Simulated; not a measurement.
```json
{"subject": "Simulated STM of Cu(100)-c(2x2)-Si surface alloy", "lattice_ang": [[3.61, 0.0, 0.0], [0.0, 3.61, 0.0], [0.0, 0.0, 22.715]], "atoms": [["Cu", 0.0, 0.5, 0.3742], ["Cu", 0.5, 0.0, 0.3742], ["Cu", 0.0, 0.0, 0.4537], ["Cu", 0.5, 0.5, 0.4537], ["Cu", 0.0, 0.5, 0.5351], ["Cu", 0.5, 0.0, 0.5351], ["Cu", 0.0, 0.0, 0.6169], ["Si", 0.5, 0.5, 0.6121]], "method": "plane-wave DFT, PBE, built-in PAW; Tersoff-Hamann images (and 1 further level or step)", "program": "unnamed code", "settings_of_one_run": "cutoff 420 eV, 16×16×1 k-mesh, Fermi-Dirac occupations, smearing width 0.05 eV, surface Cu(100)-c(2x2)-Si surface alloy, biases (-0.1, -0.5, -1, 0.1, 0.5, 1) V, heights (3, 5) Å, PAW set soft 2", "cost": "4 runs, 100 s in all on 4 threads of Intel Xeon Platinum 8488C (Sapphire Rapids), shared host (the runs of this entry)", "notes": "The program’s warnings: published levels not confirmed and xc potential rough in thin density. Windows of 0.1 eV or less hold few states of the mesh, so their images are sensitive to sampling. The in-plane cell was held at the value typed in, not relaxed.", "results": {"work_function": "4.69 eV", "filled_states_sample_bias_minus_0p1_v_setpoint_the_mean_density_at_3_a": "corrugation 0.17 Å, highest over Si", "filled_states_sample_bias_minus_0p1_v_setpoint_the_mean_density_at_5_a": "corrugation 0.026 Å, highest over Si", "filled_states_sample_bias_minus_0p5_v_setpoint_the_mean_density_at_3_a": "corrugation 0.12 Å, highest over Si", "filled_states_sample_bias_minus_0p5_v_setpoint_the_mean_density_at_5_a": "corrugation 0.036 Å, highest over Cu", "filled_states_sample_bias_minus_1_v_setpoint_the_mean_density_at_3_a": "corrugation 0.099 Å, highest over Si", "filled_states_sample_bias_minus_1_v_setpoint_the_mean_density_at_5_a": "corrugation 0.028 Å, highest over Cu", "empty_states_sample_bias_plus_0p1_v_setpoint_the_mean_density_at_3_a": "corrugation 0.13 Å, highest over Si", "empty_states_sample_bias_plus_0p1_v_setpoint_the_mean_density_at_5_a": "corrugation 0.021 Å, highest over Cu", "empty_states_sample_bias_plus_0p5_v_setpoint_the_mean_density_at_3_a": "corrugation 0.23 Å, highest over Si", "empty_states_sample_bias_plus_0p5_v_setpoint_the_mean_density_at_5_a": "corrugation 0.071 Å, highest over Si", "empty_states_sample_bias_plus_1_v_setpoint_the_mean_density_at_3_a": "corrugation 0.18 Å, highest over Si", "empty_states_sample_bias_plus_1_v_setpoint_the_mean_density_at_5_a": "corrugation 0.020 Å, highest over Cu"}}
```

[Logs are printed without paths, hosts, clocks, repeated set-up lines and the standing remarks that a program may print on its own settings, such as how far it seeks lower states.]

[Hosts, paths, dates, database ids (printed as entryN), source tags and the programs' standing remarks are cut or masked in the printed files.]
